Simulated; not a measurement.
# Phonons of Ti-W stack of (111) layers, part 2 of 3

The plan: relax Ti-W stack of (111) layers, check its phonons, and, if the lattice is stable, compute its Eliashberg function and ρ(T).

DFT LDA, scalar-relativistic, plane waves, PAW; PAW set soft_1.

So far. Step 3 (Tight relaxation): Little changed from the start: no atom moved by 0.005 Å and no cell edge by 0.1 %.

### Step 4. Lattice stability: q 2×2×1, k 8×8×1

Couplings are defined for a stable lattice alone, so phonons come first.

File input.yaml:

```yaml
crystal:
  lattice:
    - [2.6606225648, 0.0, 0.0]
    - [-1.3303112824, 2.304166731, 0.0]
    - [0.0, 0.0, 28.3972661742]
  atoms:
    - { symbol: Ti, position: [0.0, 0.0, 0.1919791604] }
    - { symbol: W, position: [0.3333333333, 0.6666666667, 0.2763275392] }
  periodic: [true, true, false]
kpoints:
  mp_grid: { grid: [8, 8, 1] }
hamiltonian:
  xc: lda
  pseudopotentials: { kind: paw, paw: { folder: soft_1 }, xc_functional: pbe }
scf:
  occupations: { method: methfessel_paxton, width: 0.2 }
output:
  eigenvalues: true
phonons:
  method: dfpt
  qmesh: [2, 2, 1]
  temperatures: { t_max: 1000, t_step: 50 }
  qpath:
    path:
      - [0.0, 0.0, 0.0]
      - [0.5, 0.0, 0.0]
      - [0.33333333, 0.33333333, 0.0]
      - [0.0, 0.0, 0.0]
    npoints: 10
```

Started as:

```sh
dft run input.yaml --threads 4 --pin off --max-ram 12288MiB --backend cpu --events-out ev --progress --plain --runs-dir out
```

Numbers of over 12 decimals in the logs are rounded to 6 here.

Output:

```text
[...]
Crystal: 2 atoms, lattice volume = 174.090 Å³
Basis set: ecut = 420 eV, 3461 PW (Γ), exchange–correlation on 36×36×384 points (8 copies of the dense FFT grid, shifted against one another)
Bands: 17, of which v1, the nominal top of the filled ones, is band 13 counted from 1 (12 counted from 0)
Symmetry: 6 space group operations
k-points: 10 of 64 (time reversal used)
[...]
SCF iter   1: F=—  HF=-12580.374676 eV  |F-HF|=—  |Δ(HF+E_count)|=         —  Δρ=3.39e-2  dr2=1.38e1  ethr=3.10e-3  ⟨swp⟩=13.4  Hψ=3468  notcnv=0
automatic band count: the SCF goes on with 21 bands, as 17 were too few: they end inside the smearing window of the response
[...]
SCF iter   2: F=—  HF=-12579.759220 eV  |F-HF|=—  |Δ(HF+E_count)|=   6.15e-1  S|Δr|=    0.00e0  Δρ=2.92e-2  dr2=7.10e0  ethr=3.10e-3  ⟨swp⟩=5.0  Hψ=715  notcnv=0  defer=18
[...]
SCF iter  14: F=-12578.543827 eV  HF=-12578.543827 eV  |F-HF|=5.37e-10  |Δ(HF+E_count)|=   2.28e-9  S|Δr|=    0.00e0  Δρ=4.72e-8  dr2=2.60e-12  ethr=1.00e-12  ⟨swp⟩=23.9  Hψ=2066  notcnv=0
SCF 1 converged in 14 iterations: F = -12578.543827 eV  dr2 = 2.60e-12
[...]
phonons: the bands overlap, so this run is a metal and interpolates without the dipole-dipole term. If the crystal is really an insulator or semiconductor, its LO-TO splitting is missing
NSCF: frozen V_eff on 10 k-points
[...]
DFPT response loops at q = (0, 0, 0) (fractional): preconditioner auto → none (partly filled bands, converged f_vac=0.745); β = 0.50; Broyden in place of MSR1
[...]
SCF converged after 14 iterations
Stability not checked: this state was not tested for a lower state beside it, because cold or Methfessel-Paxton smearing, or corrected tetrahedra, fill the levels in a way that the test cannot read (fill_not_monotonic; see scf.lower_state_search)
Free energy (F): -12578.543827 eV
[...]
Internal energy: -12578.532538 eV  (E = F + TS)
E sigma→0 (E₀):  -12578.541005 eV
Entropy (-TS):   -0.011289 eV (-5.644 meV/atom)
Fermi energy:    -5.090908 eV
[...]
--- Band table (eV; the first three rows and the last of 10) ---
  k-point 0: bands = [... 9 lower, -9.5824, -6.5660, -5.5333, -5.2599, -5.2599, -4.8736, -4.0424, -4.0424, ... 4 higher]
  k-point 1: bands = [... 9 lower, -9.0385, -6.3788, -5.9705, -5.6135, -5.0955, -4.5693, -4.3456, -3.6451, ... 4 higher]
  k-point 2: bands = [... 9 lower, -8.2333, -6.8350, -6.2948, -5.8766, -5.0933, -4.0628, -3.1309, -2.6121, ... 4 higher]
  k-point 9: bands = [... 9 lower, -7.6303, -6.5482, -6.1122, -5.3725, -5.0055, -4.6723, -3.0789, -2.1445, ... 4 higher]
--- Phonons (Γ-DFPT): 4 representative perturbations + reference (Σ response iterations 18) ---
  ASR residual: 4.704e-5 → 0.000e0 eV/Å²; symmetrization residual: 1.280e-5 eV/Å²
  ASR residual per site (eV/Å²): 1.32e-5 4.70e-5
  Γ frequencies (cm⁻¹): 0.00 0.00 0.00 19.16 19.16 231.41
--- Phonons (arbitrary-q DFPT): 2 irreducible q on the 2×2×1 mesh ---
  q = [0.0000, 0.0000, 0.0000] (star 1, of the zone-centre solve; hermiticity 3.42e-6, symmetrization 9.42e-13): 0.00 0.00 0.00 19.16 19.16 231.41
  q = [0.0000, -0.5000, 0.0000] (star 3, 6 solved perturbations on 21 of 64 k-point pairs; hermiticity 2.24e-7, symmetrization 6.47e-10): -160.74 -127.67 -63.15 111.02 158.07 230.59
  sum rule: each row above includes the acoustic sum rule's correction from the zone centre's row sums; it moved no ω² by more than (0.27 cm⁻¹)²
  mesh force constants: q→R imaginary residual 1.44e-17; ASR residual 4.704e-5 → 0.000e0 eV/Å²; symmetrization residual 8.882e-15 eV/Å²
  interpolated dispersion: 31 rows × 6 modes
  density of states and harmonic sums: on the 28×28×1 q-mesh, interpolated from the force constants of a 2×2×1 supercell (no non-analytic term)
  largest difference from the sums on the solved wave vectors: F 2.16e-2 eV, S 4.54e-5 and C_V 2.38e-5 eV/K
  zero-point energy: 0.029467 eV/cell   skipped modes (ω ≤ 0): 216, of them read as no rigid motion or as one in doubt: 213 (2.721e0 modes/cell left out, lowest -160.74 cm⁻¹)   left out of the sums: 4.54e-1 of the cell's modes: C_V's classical limit lies that fraction below 3 k_B per atom; for a crystal, a wire or a layer, F and S can be off by more, and a phonons.interpolated_qmesh denser along its periods is the remedy for the sampling
```

Wall time 39 s (4 threads of Arm Neoverse N1, shared host); peak memory 0.62 GiB; 2.4 min of CPU time.

This step gave:

| Quantity | Value |
| --- | --- |
| share of imaginary modes in the plain interpolation between solved wavevectors | 0.4512 |
| highest frequency, solved or plainly interpolated | 231.4 cm⁻¹ |

Solved on the 2×2×1 mesh alone; all other wavevectors are interpolated. Phonon branches along the path, in cm⁻¹:

| point | branch 1 | branch 2 | branch 3 | branch 4 | branch 5 | branch 6 |
| --- | --- | --- | --- | --- | --- | --- |
| Γ | 0 | 0 | 0 | 19 | 19 | 231 |
| halfway | -116 | -91 | 25 | 80 | 154 | 201 |
| M | -161 | -128 | -63 | 111 | 158 | 231 |
| halfway | -160 | -138 | -69 | 143 | 155 | 221 |
| K | -155 | -152 | -76 | 148 | 188 | 197 |
| halfway | -126 | -104 | -16 | 104 | 160 | 197 |
| Γ | 0 | 0 | 0 | 19 | 19 | 231 |

The phonon branches as a text plot (rows in cm⁻¹):

```
    223 |*******        *************                      ******
    207 |       ********             ****  *********  *****
    191 |                               ***         **
    174 |                            ***   **
    158 |         *******************        *********
    142 |                         ***********  ***    ***
    125 |       **             ***                **
    109 |     **        *******                     **   **
     93 |           ****                              ***
     76 |   **    **                                       **
     60 |     ****                                       **
     44 | ****                                             *****
     27 |***********                                  *****  ****
     11 | **                                               *****
     -5 |*          **                                          *
    -22 | **                                        **       ***
    -38 | ****        **                          **       *****
    -55 |   ****        ****                   ***
    -71 |     ****          *******************          ****
    -87 |         **                                  *****
   -104 |       **  **                              *****
   -120 |         **  ********                    ****
   -136 |           ****      *******        *******
   -153 |               **************************
         Γ                   M           K                      Γ
```

Lowest modes at the softest wavevector of the mesh. The modes at q = (0.000, 0.500, 0.000) (shares of kinetic energy by element, %) (negative means imaginary):

| mode | frequency (cm⁻¹) | Ti % | W % |
| --- | --- | --- | --- |
| 1 | -160.7 | 97 | 3 |
| 2 | -127.7 | 99 | 1 |
| 3 | -63.2 | 82 | 18 |
| 4 | 111.0 | 1 | 99 |
| 5 | 158.1 | 15 | 85 |
| 6 | 230.6 | 6 | 94 |

Displacements in mode 1 (-160.7 cm⁻¹), the largest set to 1, in the home cell:
```
Ti1  0.00  1.00 -0.10
W2   0.00  0.02  0.09
```

Displacements in mode 4 (111.0 cm⁻¹), the largest set to 1, in the home cell:
```
Ti1 -0.19  0.00  0.00
W2  -1.00  0.00  0.00
```

Among the solved wavevectors the lowest mode, translations apart, is -161 cm⁻¹, imaginary.

### Step 5. Phonons: q 3×3×1, k 9×9×1

An imaginary mode on so few k-points may come from the sampling, so the phonons are repeated with another q and k mesh.

Edit input.yaml of step 4 so:

```diff
@@ -10,3 +10,3 @@
 kpoints:
-  mp_grid: { grid: [8, 8, 1] }
+  mp_grid: { grid: [9, 9, 1] }
 hamiltonian:
@@ -20,3 +20,3 @@
   method: dfpt
-  qmesh: [2, 2, 1]
+  qmesh: [3, 3, 1]
   temperatures: { t_max: 1000, t_step: 50 }
```

Output:

```text
[...]
Crystal: 2 atoms, lattice volume = 174.090 Å³
Basis set: ecut = 420 eV, 3461 PW (Γ), exchange–correlation on 36×36×384 points (8 copies of the dense FFT grid, shifted against one another)
Bands: 17, of which v1, the nominal top of the filled ones, is band 13 counted from 1 (12 counted from 0)
Symmetry: 6 space group operations
k-points: 12 of 81 (time reversal used)
[...]
SCF iter   1: F=—  HF=-12580.306285 eV  |F-HF|=—  |Δ(HF+E_count)|=         —  Δρ=3.39e-2  dr2=1.43e1  ethr=3.10e-3  ⟨swp⟩=13.9  Hψ=4233  notcnv=0
[...]
SCF iter  14: F=-12578.498879 eV  HF=-12578.498879 eV  |F-HF|=3.40e-10  |Δ(HF+E_count)|=   1.64e-9  S|Δr|=    0.00e0  Δρ=4.79e-8  dr2=6.71e-12  ethr=1.00e-12  ⟨swp⟩=22.9  Hψ=2775  notcnv=0
SCF 1 converged in 14 iterations: F = -12578.498879 eV  dr2 = 6.71e-12
[...]
SCF converged after 14 iterations
[...]
Free energy (F): -12578.498879 eV
[...]
Internal energy: -12578.495079 eV  (E = F + TS)
E sigma→0 (E₀):  -12578.497929 eV
Entropy (-TS):   -0.003801 eV (-1.900 meV/atom)
Fermi energy:    -5.135781 eV
[...]
--- Band table (eV; the first three rows and the last of 12) ---
  k-point 0: bands = [... 9 lower, -9.6695, -6.6397, -5.5911, -5.4205, -5.4205, -4.9263, -4.0901, -4.0901, ... 4 higher]
  k-point 1: bands = [... 9 lower, -9.2358, -6.4821, -6.0141, -5.6015, -5.1733, -4.8708, -4.3403, -3.7740, ... 4 higher]
  k-point 2: bands = [... 9 lower, -8.3977, -6.7642, -6.4553, -6.0671, -5.1042, -4.3581, -3.4255, -3.0144, ... 4 higher]
  k-point 11: bands = [... 9 lower, -7.2423, -6.4645, -6.1727, -6.1656, -4.9893, -4.9706, -3.3726, -2.1224, ... 4 higher]
[...]
ASR residual: 3.083e-5 → 0.000e0 eV/Å²; symmetrization residual: 1.862e-5 eV/Å²
  ASR residual per site (eV/Å²): 2.29e-5 3.08e-5
  Γ frequencies (cm⁻¹): -36.06 -36.06 0.00 0.00 0.00 232.81
--- Phonons (arbitrary-q DFPT): 3 irreducible q on the 3×3×1 mesh ---
[...]
q = [0.3333, 0.3333, 0.0000] (star 2, 4 solved perturbations in 128 linear systems a pass and spin channel, the states on 45 of 81 k-point pairs; hermiticity 4.97e-7, symmetrization 5.30e-8): -42.38 -13.67 99.32 155.93 166.72 178.72
[...]
interpolated dispersion: 31 rows × 6 modes
[...]
```

It took 87 s on 4 threads; peak memory 0.76 GiB; 5.6 min of CPU time.

This step gave:

```yaml
share_of_imaginary_modes_in_the_plain_interpolation_between_solved_wavevectors: 0.0998
highest_frequency_solved_or_plainly_interpolated: 235.4 cm⁻¹
```

Solved on the 3×3×1 mesh alone; all other wavevectors are interpolated. The phonon branches at the labelled points (cm⁻¹):

| point | branch 1 | branch 2 | branch 3 | branch 4 | branch 5 | branch 6 |
| --- | --- | --- | --- | --- | --- | --- |
| Γ | -36 | -36 | 0 | 0 | 0 | 233 |
| halfway | 27 | 40 | 81 | 124 | 165 | 235 |
| M | -41 | 42 | 54 | 151 | 215 | 229 |
| halfway | -52 | 33 | 102 | 133 | 189 | 214 |
| K | -42 | -14 | 99 | 156 | 167 | 179 |
| halfway | 22 | 71 | 86 | 121 | 173 | 232 |
| Γ | -36 | -36 | 0 | 0 | 0 | 233 |

The phonon branches as a text plot (rows in cm⁻¹):

```
    229 |*************************                ***************
    217 |               *******   **           ***
    205 |             **       ***  **       **
    193 |                         **  **   **  *****
    181 |           **              *   ***  **
    169 |         **                 *** ****       **
    157 |                   **          *****         ***
    145 |             ******  *****   **
    133 |       **  **             ***       **
    121 |         **                           *******   **
    109 |     ****                  ****              ***
     96 |                          *    **********       **
     84 |     **  ****            *               *******  **
     72 |   **  **    **        **             ***  **   ****
     60 |   ****        ****  **             **       ***
     48 |           **********                             *****
     36 | ****  ****          ********     **            **  ***
     24 | **    ********              **            **     **
     12 | **  **                        *         **  ***    ***
      0 |*                                                      *
    -12 |   **          **               **              **
    -24 | ****                                             *****
    -36 |*                ******         **    ***              *
    -48 |                       *********  ****
         Γ                   M           K                      Γ
```

Lowest modes at the softest wavevector of the mesh. The modes at q = (0.333, 0.333, 0.000) (shares of kinetic energy by element, %) (negative means imaginary):

| mode | frequency (cm⁻¹) | Ti % | W % |
| --- | --- | --- | --- |
| 1 | -42.4 | 26 | 74 |
| 2 | -13.7 | 99 | 1 |
| 3 | 99.3 | 85 | 15 |
| 4 | 155.9 | 74 | 26 |
| 5 | 166.7 | 1 | 99 |
| 6 | 178.7 | 15 | 85 |

Displacements in mode 1 (-42.4 cm⁻¹), the largest set to 1, in the home cell (x, y, z of the real part, then of the imaginary part):
```
Ti1  0.00 -0.82  0.00  0.82  0.00  0.00
W2   0.00  0.00 -1.00  0.00  0.00  0.00
```

Displacements in mode 6 (178.7 cm⁻¹), the largest set to 1, in the home cell (x, y, z of the real part, then of the imaginary part):
```
Ti1  0.00  0.00 -1.00  0.00  0.00  0.00
W2   0.00  0.86  0.00  0.86  0.00  0.00
```

The modes has structure finer than the step of the table below, so its rows give means over 10 cm⁻¹, whole bins alone (the curve runs from -64.2 to 252 cm⁻¹). Peaks (cm⁻¹: height): Ti -52.2: 0.0131, 49.3: 0.0135, 79.2: 0.0276, 101.1: 0.0127, 121.0: 0.0189, 234.5: 0.0462; W 23.4: 0.0293, 43.4: 0.0257, 59.3: 0.0209, 73.2: 0.0178, 91.1: 0.0156, 198.6: 0.0163, 226.5: 0.0177.

Phonopy on the run's constants, 21x21x1 mesh, Gaussian sigma 2.3 cm⁻¹. Table of modes by wavenumber; means over each step; values in 1/cm⁻¹/cell:

| wavenumber (cm⁻¹) | Ti | W |
| --- | --- | --- |
| -50 | 0.0119 | 0.00495 |
| -40 | 0.00881 | 0.00351 |
| -30 | 0.00798 | 0.00443 |
| -20 | 0.00411 | 0.00599 |
| -10 | 0.00266 | 0.00319 |
| 0 | 9.3e-4 | 0.00243 |
| 10 | 0.00335 | 0.00726 |
| 20 | 0.00688 | 0.0185 |
| 30 | 0.00811 | 0.0164 |
| 40 | 0.0103 | 0.0205 |
| 50 | 0.0115 | 0.0183 |
| 60 | 0.0111 | 0.0168 |
| 70 | 0.0140 | 0.0127 |
| 80 | 0.0243 | 0.00976 |
| 90 | 0.00863 | 0.0128 |
| 100 | 0.00978 | 0.00910 |
| 110 | 0.00696 | 0.00752 |
| 120 | 0.0146 | 0.00967 |
| 130 | 0.0163 | 0.0102 |
| 140 | 0.0146 | 0.0107 |
| 150 | 0.00785 | 0.00633 |
| 160 | 0.00337 | 0.00544 |
| 170 | 0.00421 | 0.00491 |
| 180 | 0.00515 | 0.00679 |
| 190 | 0.00774 | 0.0135 |
| 200 | 0.00846 | 0.0144 |
| 210 | 0.0126 | 0.0140 |
| 220 | 0.0122 | 0.0131 |
| 230 | 0.0288 | 0.0134 |
| 240 | 0.0109 | 0.00268 |

No LO-TO term; unit eigenvectors of the mass-weighted matrix. Modes at Γ, with each element's share of the kinetic energy (negative means imaginary):

| mode | frequency (cm⁻¹) | symmetry | Ti % | W % |
| --- | --- | --- | --- | --- |
| 1 | -36.1 | E | 79 | 21 |
| 2 | -36.1 | E | 79 | 21 |
| 3 | 0.0 | unnamed | 21 | 79 |
| 4 | 0.0 | unnamed | 21 | 79 |
| 5 | 0.0 | unnamed | 21 | 79 |
| 6 | 232.8 | A1 | 79 | 21 |

Displacements in mode 2 (-36.1 cm⁻¹), the largest set to 1:
```
Ti1  1.00 -0.09  0.00
W2  -0.26  0.02  0.00
```

Displacements in mode 6 (232.8 cm⁻¹), the largest set to 1:
```
Ti1  0.00  0.00  1.00
W2   0.00  0.00 -0.26
```

Among the solved wavevectors the lowest mode, translations apart, is -42.4 cm⁻¹, imaginary.

(Continued in part 3 of 3.)

[Logs are printed without paths, hosts, clocks, repeated set-up lines and the standing remarks that a program may print on its own settings, such as how far it seeks lower states.]

[Hosts, paths, dates, database ids (printed as entryN), source tags and the programs' standing remarks are cut or masked in the printed files.]
